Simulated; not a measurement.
# The perfect zigzag germanene nanoribbon (N = 2, H/H2 edges), part 2 of 4

Wanted: the relaxed geometry and the bands of the zigzag germanene nanoribbon (N = 2, H/H2 edges).

DFT PBE, plane waves, PAW; relaxation of a wire's period (the session's first sound run).

So far. Step 2 (The relaxed wire): The cell's length comes to 4.065 Å with an absolute moment of 1.20 μB a cell.

## 3. Bands of the perfect wire

This step: DFT PBE, plane waves, PAW; channels and complex bands of a perfect wire.

At the relaxed period the Bloch states of the perfect wire are found at each energy: those that move forward count the open channels, and those that decay describe how a disturbance dies away inside the wire itself. An energy step of 0.035 eV is under the 0.039 eV that the program asks for its thermal average at 300 K.

input.yaml reads:

```yaml
crystal:
  lattice:
    - [14.154, 0.0, 0.0]
    - [0.0, 9.464, 0.0]
    - [0.0, 0.0, 4.0648445452]
  atoms:
    - { symbol: H, position: [0.255192565, 0.517850852, 0.0] }
    - { symbol: Ge, position: [0.3582725, 0.577258967, 0.0] }
    - { symbol: Ge, position: [0.68741617, 0.529411686, 0.0] }
    - { symbol: H, position: [0.783727137, 0.607187907, 0.0] }
    - { symbol: H, position: [0.71023044, 0.36864868, 0.0] }
    - { symbol: Ge, position: [0.440402177, 0.514213321, 0.5] }
    - { symbol: Ge, position: [0.600282538, 0.597812357, 0.5], spin: 0.16 }
magnetization:
  spin_polarized: true
kpoints:
  mp_grid: { grid: [1, 1, 20] }
  band_path: { path: ["Γ", Z], npoints: 50 }
scf:
  occupations: { method: fermi_dirac, width: 0.05 }
hamiltonian:
  xc: pbe
output:
  transmission:
    e_range: [-2, 2]
    de: 0.035
    kmesh: [1, 1]
    reduced_basis: true
    leads: [[0, 0]]
  dos: { e_range: [-5, 4] }
  write_potential: true
  write_density: true
  volumetric_format: npy
  elf: true
```

Started as:

```console
> dft run input.yaml --threads 8 --pin off --max-ram 16384MiB --backend cpu --events-out ev --progress --plain --runs-dir out
```

Numbers of over 12 decimals in the logs are rounded to 6 here.

The program printed:

```text
[...]
Crystal: 7 atoms, lattice volume = 544.500 Å³
Basis set: ecut = 420 eV, 10653 PW (Γ)
Bands: 37, of which v1, the nominal top of the filled ones, is band 30 counted from 1 (29 counted from 0)
Symmetry: 2 space group operations
[...]
k-points: 11 of 20
[...]
Starting moments: Σ|m| = 0.16 μB on 1 of 7 sites
[...]
SCF iter   1: F=—  HF=-17225.623344 eV  |F-HF|=—  |Δ(HF+E_count)|=         —  Δρ=1.28e-2 (↑1.26e-2 ↓1.28e-2)  dr2=3.28e0  dr2_m=4.94e-2  M=0.056 μB ∫|m|=0.060 μB  β_m=0.30  ethr=3.10e-3  ⟨swp⟩=7.3  Hψ=3578  notcnv=0
[...]
SCF iter  18: F=-17224.705471 eV  HF=-17224.705471 eV  |F-HF|=5.09e-11  |Δ(HF+E_count)|=  7.46e-10  Δρ=1.17e-7 (↑1.17e-7 ↓1.07e-7)  dr2=6.70e-11  dr2_m=5.41e-11  M=0.997 μB ∫|m|=1.193 μB  ethr=1.62e-12  ⟨swp⟩=3.1  Hψ=1790  notcnv=0
SCF 1 converged in 18 iterations: F = -17224.705471 eV  dr2 = 6.70e-11
[...]
transmission: 12 of 72 steps passed
transmission: 18 of 72 steps passed
[...]
transmission: 72 of 72 steps passed
WARN: The output density's exchange-correlation potential varies sharply where the density is thin. Do not read a vacuum level from v_tot or v_xc, or from such a field of the output density. On a cell that repeats whose density bears no net charge and no dipole along the vacuum's axis use v_es (v_loc + v_h of the components); under efield.dipole_correction with no amplitude use v_es + v_field, which holds any externa [...]
NSCF: frozen V_eff on 51 k-points
Second SCF, for the conductance: iteration 1, dr2 1.125e-7 eV
Second SCF, for the conductance: iteration 2, dr2 2.049e-8 eV
Second SCF, for the conductance: iteration 3, dr2 2.407e-7 eV
Second SCF, for the conductance: iteration 4, dr2 1.925e-9 eV
Second SCF, for the conductance: iteration 5, dr2 1.216e-9 eV
Second SCF, for the conductance: iteration 6, dr2 1.461e-10 eV
transmission: 12 of 72 steps passed
transmission: 18 of 72 steps passed
[...]
transmission: 72 of 72 steps passed
SCF converged after 18 iterations
Magnetization: 0.9972 μB (29.9986 up, 29.0014 down)
Absolute magnetization: 1.1994 μB (∫|ρ↑−ρ↓|, with the PAW one-centre terms)
[...]
Per-site moments (μB) at R_I (Å): [(0.00504417, 0.644976), (0.025872, 0.644976), (0.00399793, 0.639053), (-0.000869955, 0.639053), (0.039127, 0.641582), (-0.013852, 0.988873), (0.159899, 0.988873)]
Free energy (F): -17224.705471 eV
[...]
Internal energy: -17224.704468 eV  (E = F + TS)
E sigma→0 (E₀):  -17224.704969 eV
Entropy (-TS):   -0.001004 eV (-0.143 meV/atom)
Fermi energy:    -2.345581 eV
[...]
--- Band table (eV; the first three rows and the last of 22) ---
  k-point 0 ↑: bands = [... 26 lower, -4.1324, -4.0187, -3.1759, -2.7832, -0.8526, -0.7564, -0.2506, 1.3897, ... 3 higher]
  k-point 1 ↑: bands = [... 26 lower, -4.2167, -4.0533, -3.3542, -2.7620, -0.6671, -0.6023, -0.1849, 1.3385, ... 3 higher]
  k-point 2 ↑: bands = [... 26 lower, -4.3948, -4.0954, -3.7342, -2.7233, -0.5010, -0.1271, 0.1465, 1.1882, ... 3 higher]
  k-point 10 ↓: bands = [... 26 lower, -5.2846, -4.7557, -3.1749, -2.0464, -1.1474, 0.5151, 0.7183, 1.9183, ... 3 higher]
--- Transmission ---
  basis      : 1173 plane waves across, 6 finite elements along
  points     : 1, standing for a mesh of 1 x 1
  filling    : by a second SCF (6 iterations) under fermi_dirac of width 0.025852 eV on a mesh of 1 x 1 x 47, whose Fermi level is -2.353396 eV
  energies   : 115 from -2.000000 to 1.990000 eV about the Fermi level, 0.035000 eV apart; the leads are filled to 0.000000 eV, and channels, transmission and decay are at -0.005000 eV
  crystal 0  : H3Ge4, at the sites [0, 0], period 4.0648 Å: whole cells are its period
    offset         : up to 0.0000 Å between an atom of the period and one for which it stands
    filled         : 0.3 meV over the level at which it is neutral
    channels       : 0.000000e0 up, 0.000000e0 down
    conductance    : 2.5092e9 S/m² at 300 K; may be off by some 0.4 % by where its bands' edges are placed, 0.5 % from the distance to neutral
    slowest decay  : 0.1148 /Å at (0.0000, 0.0000)
```

The job ended after 4.1 min (8 threads of Intel Xeon Platinum 8559C (Emerald Rapids), shared host; peak memory 2.9 GiB).

The column dr2 measures how far the density is from self-consistency, as an energy; F and HF (Harris–Foulkes) agree once it is small.

Numbers from this step:

```
channels at the energy nearest the Fermi level, spin up         : 0
channels at the energy nearest the Fermi level, spin down       : 0
conductance of the lead as this run defines it                  : 4.34e-5 G₀
slowest decay in the lead at the energy nearest the Fermi level : 0.1148 Å⁻¹
band gap                                                        : 0.541 eV
```

Open channels of the lead against energy, zero at the Fermi level:

| energy (eV) | spin up | spin down |
| --- | --- | --- |
| -2.000 | 2 | 2 |
| -1.790 | 2 | 2 |
| -1.615 | 2 | 1 |
| -1.405 | 2 | 2 |
| -1.195 | 2 | 2 |
| -0.985 | 1 | 2 |
| -0.810 | 0 | 1 |
| -0.600 | 0 | 0 |
| -0.390 | 1 | 0 |
| -0.215 | 0 | 0 |
| -0.005 | 0 | 0 |
| 0.205 | 0 | 0 |
| 0.415 | 0 | 2 |
| 0.590 | 0 | 0 |
| 0.800 | 0 | 0 |
| 1.010 | 1 | 0 |
| 1.185 | 1 | 0 |
| 1.395 | 1 | 1 |
| 1.605 | 3 | 1 |
| 1.815 | 3 | 2 |

Spin up; the slowest values at each energy, most degenerate partners merged, listed up to 1.5 1/Å. Im kz of the slowest decaying states against energy, zero at the Fermi level:

| energy (eV) | decay 1 (Å⁻¹) | decay 2 (Å⁻¹) | decay 3 (Å⁻¹) | decay 4 (Å⁻¹) |
| --- | --- | --- | --- | --- |
| -2.000 | 0.0948 | 0.475 | 0.614 | 0.752 |
| -1.790 | 0.0538 | 0.475 | 0.623 | 0.679 |
| -1.615 | 0.0602 | 0.276 | 0.472 | 0.581 |
| -1.405 | 0.107 | 0.465 | 0.485 | 0.633 |
| -1.195 | 0.128 | 0.454 | 0.512 | 0.635 |
| -0.985 | 0.133 | 0.139 | 0.437 | 0.526 |
| -0.810 | 0.0195 | 0.141 | 0.174 | 0.418 |
| -0.600 | 0.0762 | 0.130 | 0.189 | 0.385 |
| -0.390 | 0.100 | 0.126 | 0.323 | 0.332 |
| -0.215 | 0.112 | 0.217 | 0.233 | 0.285 |
| -0.005 | 0.120 | 0.190 | 0.255 | 0.380 |
| 0.205 | 0.124 | 0.179 | 0.230 | 0.443 |
| 0.415 | 0.123 | 0.169 | 0.198 | 0.477 |
| 0.590 | 0.120 | 0.159 | 0.160 | 0.488 |
| 0.800 | 0.0716 | 0.112 | 0.147 | 0.479 |
| 1.010 | 0.0998 | 0.130 | 0.467 | 0.505 |
| 1.185 | 0.0838 | 0.113 | 0.456 | 0.505 |
| 1.395 | 0.0512 | 0.0830 | 0.440 | 0.503 |
| 1.605 | 0.421 | 0.487 | 0.497 | 0.498 |
| 1.815 | 0.383 | 0.400 | 0.469 | 0.492 |

Spin down; the slowest values at each energy, most degenerate partners merged, listed up to 1.5 1/Å. Table of Im kz of the slowest decaying states by energy, zero at the Fermi level:

```csv
energy (eV),decay 1 (Å⁻¹),decay 2 (Å⁻¹),decay 3 (Å⁻¹),decay 4 (Å⁻¹)
-2.000,0.144,0.491,0.625,0.774
-1.790,0.110,0.497,0.635,0.709
-1.615,0.0719,0.0867,0.499,0.636
-1.405,0.0884,0.463,0.498,0.647
-1.195,0.120,0.495,0.500,0.650
-0.985,0.138,0.488,0.520,0.650
-0.810,0.0353,0.147,0.481,0.530
-0.600,0.0517,0.142,0.153,0.470
-0.390,0.0871,0.154,0.175,0.456
-0.215,0.103,0.151,0.185,0.442
-0.005,0.115,0.139,0.176,0.420
0.205,0.0841,0.123,0.128,0.392
0.415,0.124,0.248,0.351,0.516
0.590,0.123,0.197,0.244,0.304
0.800,0.118,0.171,0.237,0.348
1.010,0.109,0.153,0.162,0.410
1.185,0.0544,0.0965,0.137,0.439
1.395,0.0740,0.114,0.429,0.451
1.605,0.0258,0.0839,0.416,0.452
1.815,0.0131,0.400,0.449,0.502
```

The electronic bands at the labelled points (eV, zero at the Fermi level):

```csv
point,up 29,up 30,up 31,up 32,down 28,down 29,down 30,down 31
Γ,-0.83,-0.44,1.49,1.59,-1.56,-0.70,0.25,1.62
halfway,-1.72,-0.30,1.65,2.92,-1.93,-1.46,0.43,1.96
Z,-1.15,-0.36,0.84,2.74,-2.41,-0.83,0.30,1.20
```

Spin density in the ca plane at fractional y = 0.514, with atoms of H and Ge within 0.2 Å of it.

Ten even steps from '0' (-0.06 × 1e-2 e/Å³) to '9' (4.27 × 1e-2 e/Å³), each cell a mean:
```
00000000000000
00000000000000
00000000000000
00000000000000
00000000000000
00000000000000
00000000000000
10122222222210
12345677654432
12235799974322
00123577642110
00012334321100
00111111011110
22222112012222
54432211123344
44321111111234
22100000000012
21000000000001
00000000000000
00000000000000
00000000000000
00000000000000
00000000000000
00000000000000
```
Columns run along c (4.1 Å), rows up along a (14.2 Å). Atoms in or near the plane, at fractional coordinates: H at (0.00, 0.26), Ge at (0.00, 0.69), Ge at (0.50, 0.44).

ELF in the ca plane at fractional y = 0.514, with atoms of H and Ge within 0.2 Å of it. It is the smooth field of the valence electrons, not physical close to the nuclei.

Ten even steps from '_' (0.00 × 1e-1) to '@' (9.99 × 1e-1), each cell a mean:
```
____________________________
____________________________
----::..______________..::--
##**++--____________..--++**
####++--..__________::==**##
++++==--..________..::--==++
..::------::....::::----::..
____::==**++======**++==..__
::--++****++----==++##**==--
====++++==----------++++====
......::============--::....
____..--++++******++==::____
..::--====--....::--====::..
--==****==::______--++**++==
::--++****==------++****==--
::::--==++====--====++==--::
****++==::....__....--==****
@@@@@@##--________..++%%@@@@
@@@@@@@@++..______..##@@@@@@
@@@@@@%%--__________++%%@@@@
%%##**--____________..==##%%
::::..__________________..::
____________________________
____________________________
```
Columns run along c (4.1 Å), rows up along a (14.2 Å). Atoms in or near the plane, at fractional coordinates: H at (0.00, 0.26), Ge at (0.00, 0.69), Ge at (0.50, 0.44).

ELF of down spins in the ca plane at fractional y = 0.514, with atoms of H and Ge within 0.2 Å of it. It is the smooth field of the valence electrons, not physical close to the nuclei.

Ten even steps from '0' (0.00 × 1e-1) to '9' (9.99 × 1e-1), each cell a mean:
```
00000000000000
10000000000000
43210000000133
76531000001367
87631000002467
55431000012345
12333211123321
00245543455310
23466533356543
34454322234544
01123444443211
00124555554200
11344311234421
34554200025654
23466433356643
22345433445432
66542100113466
99983000015899
99995100017999
99984000016999
88741000002588
32100000000022
00000000000000
00000000000000
```
Columns run along c (4.1 Å), rows up along a (14.2 Å). Atoms in or near the plane, at fractional coordinates: H at (0.00, 0.26), Ge at (0.00, 0.69), Ge at (0.50, 0.44).

By hand: a barrier of this wire, of length L, would pass T ∝ exp(−2κL) at this energy; with κ = 0.115 Å⁻¹ one decade takes ln 10 / (2κ) = 10.0 Å.

At the computed energy nearest the Fermi level there are 0 spin-up and 0 spin-down channels, and the thermal average gives 4.3e-5 G₀; the gap is 0.54 eV.

## 4. Levels at the same atoms, level LDA, cutoff 420 eV

This step: DFT LDA, plane waves, PAW; bands of a perfect wire at the PBE geometry.

The atoms stay at the PBE geometry and the functional changes. At fixed atoms LDA and the gradient-corrected functionals usually give like bands; this run checks that. Against the first PBE run of this kind, the mesh along the wire has 15 points against 20.

input.yaml, the sections that differ from step 3:

```yaml
kpoints:
  mp_grid: { grid: [1, 1, 15] }
  band_path: { path: ["Γ", Z], npoints: 50 }
hamiltonian:
  xc: lda
# crystal, magnetization, scf: as in step 3
# output: removed
```

The program printed:

```text
[...]
Crystal: 7 atoms, lattice volume = 544.500 Å³
Basis set: ecut = 420 eV, 10653 PW (Γ)
Bands: 37, of which v1, the nominal top of the filled ones, is band 30 counted from 1 (29 counted from 0)
Symmetry: 2 space group operations
[...]
k-points: 8 of 15
[...]
Starting moments: Σ|m| = 0.16 μB on 1 of 7 sites
[...]
SCF iter   1: F=—  HF=-16907.033094 eV  |F-HF|=—  |Δ(HF+E_count)|=         —  Δρ=1.17e-2 (↑1.16e-2 ↓1.17e-2)  dr2=2.99e0  dr2_m=4.94e-2  M=0.055 μB ∫|m|=0.058 μB  β_m=0.30  ethr=3.10e-3  ⟨swp⟩=7.0  Hψ=2574  notcnv=0
[...]
SCF iter  21: F=-16905.971288 eV  HF=-16905.971288 eV  |F-HF|=3.64e-12  |Δ(HF+E_count)|=   2.60e-7  Δρ=2.04e-8 (↑1.45e-8 ↓2.04e-8)  dr2=6.53e-12  dr2_m=1.23e-12  M=0.969 μB ∫|m|=1.050 μB  ethr=1.00e-12  ⟨swp⟩=2.6  Hψ=1533  notcnv=0
SCF 1 converged in 21 iterations: F = -16905.971288 eV  dr2 = 6.53e-12
[...]
SCF converged after 21 iterations
Magnetization: 0.9685 μB (29.9843 up, 29.0157 down)
Absolute magnetization: 1.0547 μB (∫|ρ↑−ρ↓|, with the PAW one-centre terms)
[...]
Per-site moments (μB) at R_I (Å): [(0.00568154, 0.644976), (0.025247, 0.644976), (0.00455938, 0.639053), (-0.000610133, 0.639053), (0.038098, 0.641582), (0.00402279, 0.988873), (0.147739, 0.988873)]
Free energy (F): -16905.971288 eV
[...]
Internal energy: -16905.963751 eV  (E = F + TS)
E sigma→0 (E₀):  -16905.967519 eV
Entropy (-TS):   -0.007537 eV (-1.077 meV/atom)
Fermi energy:    -2.547802 eV
[...]
--- Band table (eV; the first three rows and the last of 16) ---
  k-point 0 ↑: bands = [... 26 lower, -4.2824, -4.2028, -3.3624, -2.8592, -1.1307, -0.9986, -0.4573, 1.3061, ... 3 higher]
  k-point 1 ↑: bands = [... 26 lower, -4.4517, -4.2265, -3.6621, -2.8228, -0.8033, -0.7388, -0.3498, 1.1822, ... 3 higher]
  k-point 2 ↑: bands = [... 26 lower, -4.6424, -4.2978, -4.1640, -2.7711, -0.6599, -0.0428, 0.2637, 0.8822, ... 3 higher]
  k-point 7 ↓: bands = [... 26 lower, -5.4138, -4.9398, -3.4276, -2.3663, -1.4111, 0.1876, 0.4744, 1.6762, ... 3 higher]
```

The job ended after 10 s (8 threads; peak memory 1.8 GiB; 72 s of CPU time).

Numbers from this step:

- energy at zero smearing: -16905.9675 eV
- total moment: 0.9685 μB
- absolute moment: 1.055 μB
- band gap: 0.302 eV

The electronic bands at the labelled points (eV, zero at the Fermi level):

| point | up 29 | up 30 | up 31 | up 32 | down 28 | down 29 | down 30 | down 31 |
| --- | --- | --- | --- | --- | --- | --- | --- | --- |
| Γ | -0.81 | -0.31 | 1.42 | 1.55 | -1.54 | -0.70 | 0.13 | 1.52 |
| halfway | -1.69 | -0.17 | 1.67 | 2.88 | -1.89 | -1.48 | 0.30 | 1.91 |
| Z | -1.11 | -0.25 | 0.85 | 2.62 | -2.41 | -0.86 | 0.17 | 1.11 |

Site moment by atom:

```csv
atom,site moment (μB)
H1,0.006
Ge2,0.025
Ge3,0.005
H4,-0.001
H5,0.038
Ge6,0.004
Ge7,0.148
```

The gap is 0.302 eV, against 0.541 eV under PBE at the relaxed period, with an absolute moment of 1.05 μB a cell.

## 5. Another level of theory, level PBEsol, cutoff 420 eV

This step: DFT PBEsol, plane waves, PAW; bands of a perfect wire at the PBE geometry.

The atoms stay at the PBE geometry and the functional changes. At fixed atoms LDA and the gradient-corrected functionals usually give like bands; this run checks that. Against the first PBE run of this kind, the mesh along the wire has 15 points against 20.

Edit input.yaml of step 4 so:

```diff
@@ -21,2 +21,2 @@
 hamiltonian:
-  xc: lda
+  xc: pbesol
```

The program printed:

```text
[...]
Crystal: 7 atoms, lattice volume = 544.500 Å³
Basis set: ecut = 420 eV, 10653 PW (Γ)
Bands: 37, of which v1, the nominal top of the filled ones, is band 30 counted from 1 (29 counted from 0)
Symmetry: 2 space group operations
[...]
k-points: 8 of 15
[...]
Starting moments: Σ|m| = 0.16 μB on 1 of 7 sites
[...]
k-point 0 ↑: bands = [... 26 lower, -4.1454, -4.0561, -3.2145, -2.7843, -0.8996, -0.8227, -0.2759, 1.4185, ... 3 higher]
  k-point 1 ↑: bands = [... 26 lower, -4.3098, -4.0886, -3.5109, -2.7503, -0.6196, -0.5262, -0.1593, 1.3136, ... 3 higher]
  k-point 2 ↑: bands = [... 26 lower, -4.5059, -4.1590, -4.0178, -2.7017, -0.4958, 0.1819, 0.4619, 1.0508, ... 3 higher]
  k-point 7 ↓: bands = [... 26 lower, -5.2837, -4.7851, -3.2332, -2.0859, -1.1734, 0.4444, 0.6715, 1.8994, ... 3 higher]
[key lines of the parts left out:]
SCF converged after 17 iterations
Magnetization: 0.9961 μB (29.9981 up, 29.0019 down)
Free energy (F): -17057.643665 eV
Fermi energy:    -2.371717 eV
```

Elapsed: 9.3 s, on 8 threads; peak memory 1.9 GiB.

The gap is 0.513 eV, against 0.541 eV under PBE at the relaxed period, with an absolute moment of 1.17 μB a cell.

## 6. Another level of theory, level r2SCAN, cutoff 500 eV

This step: DFT r2SCAN, plane waves, PAW; bands of a perfect wire at the PBE geometry.

The atoms stay at the PBE geometry and the functional changes. r2SCAN also reads the kinetic-energy density; it often gives larger moments and wider gaps than PBE, at a higher cost. Against the first PBE run of this kind, the cutoff is 500 eV against 420 and the mesh along the wire has 15 points against 20.

Edit input.yaml of step 5 so:

```diff
@@ -21,2 +21,2 @@
 hamiltonian:
-  xc: pbesol
+  xc: r2scan
```

The program printed:

```text
[...]
Crystal: 7 atoms, lattice volume = 544.500 Å³
Basis set: ecut = 500 eV, 13839 PW (Γ), exchange–correlation on 432×288×120 points (64 copies of the dense FFT grid, shifted against one another)
Bands: 37, of which v1, the nominal top of the filled ones, is band 30 counted from 1 (29 counted from 0)
Symmetry: 2 space group operations
[...]
k-points: 8 of 15
[...]
k-point 0 ↑: bands = [... 26 lower, -4.3867, -4.2668, -3.3886, -3.1323, -0.7249, -0.6579, -0.0996, 1.6882, ... 3 higher]
  k-point 1 ↑: bands = [... 26 lower, -4.5393, -4.3160, -3.6851, -3.1026, -0.5052, -0.3085, 0.0352, 1.7191, ... 3 higher]
  k-point 2 ↑: bands = [... 26 lower, -4.7524, -4.3918, -4.2134, -3.0594, -0.3896, 0.4290, 0.6829, 1.4157, ... 3 higher]
  k-point 7 ↓: bands = [... 26 lower, -5.6070, -5.0348, -3.4148, -1.8342, -1.0184, 0.7537, 0.9441, 2.2007, ... 3 higher]
[key lines of the parts left out:]
SCF converged after 16 iterations
Magnetization: 1.0000 μB (30.0000 up, 29.0000 down)
Free energy (F): -17256.352982 eV
Fermi energy:    -2.426538 eV
```

Run time: 21 s. Hardware: 8 threads; peak memory 2.9 GiB.

The gap is 1.12 eV, against 0.541 eV under PBE at the relaxed period, with an absolute moment of 1.48 μB a cell.

## 7. Another level of theory, level HSE06, cutoff 420 eV

This step: DFT HSE06, plane waves, PAW; levels of a perfect wire at the PBE geometry.

The atoms stay at the PBE geometry and the functional changes. HSE06 mixes in a quarter of short-range exact exchange, which removes part of the self-interaction that closes gaps; it is dear, so the mesh is thinner and no path is run. Against the first PBE run of this kind, the mesh along the wire has 8 points against 20.

Edit input.yaml of step 6 so:

```diff
@@ -16,4 +16,3 @@
 kpoints:
-  mp_grid: { grid: [1, 1, 15] }
-  band_path: { path: ["Γ", Z], npoints: 50 }
+  mp_grid: { grid: [1, 1, 8] }
 scf:
@@ -21,2 +20,2 @@
 hamiltonian:
-  xc: r2scan
+  xc: hse06
```

The program printed:

```text
exact exchange: scf.exx.singularity resolves to wigner_seitz, which cuts the screened interaction at the faces of the exchange supercell's Wigner-Seitz cell, so that each pair interacts once, at the shortest of its separations (the periodic images that this leaves out come, for a point-like exchange hole, to about 0.004 eV on a filled level). The cut falls within the interaction's reach, and what an exchange supercel [...]
[...]
--- Band table (eV; the first three rows and the last of 10) ---
  k-point 0 ↑: bands = [... 26 lower, -4.6834, -4.5349, -3.6175, -3.2862, -0.5218]
  k-point 1 ↑: bands = [... 26 lower, -5.0268, -4.6750, -4.3977, -3.2060, -0.2069]
  k-point 2 ↑: bands = [... 26 lower, -5.6320, -4.9657, -4.5720, -3.1339, -0.4285]
  k-point 4 ↓: bands = [... 26 lower, -5.9863, -5.3344, -3.4493, -1.6917, -0.8099]
  guard bands above this table: 6 of the run's 37 bands. The solve was not asked for them (output.publish_guard_bands: true or output.eigenvalues: true publishes all)
[key lines of the parts left out:]
Magnetization: 1.0000 μB (30.0000 up, 29.0000 down)
Free energy (F): -17228.081532 eV
Fermi energy:    -2.403566 eV
```

Elapsed: 28 s, on 8 threads; peak memory 2 GiB.

The cell carries a net spin moment of 1.00 μB and an absolute one of 1.44 μB.

(Continued in part 3 of 4.)

[Logs are printed without paths, hosts, clocks, repeated set-up lines and the standing remarks that a program may print on its own settings, such as how far it seeks lower states.]

[Hosts, paths, dates, database ids (printed as entryN), source tags and the programs' standing remarks are cut or masked in the printed files.]
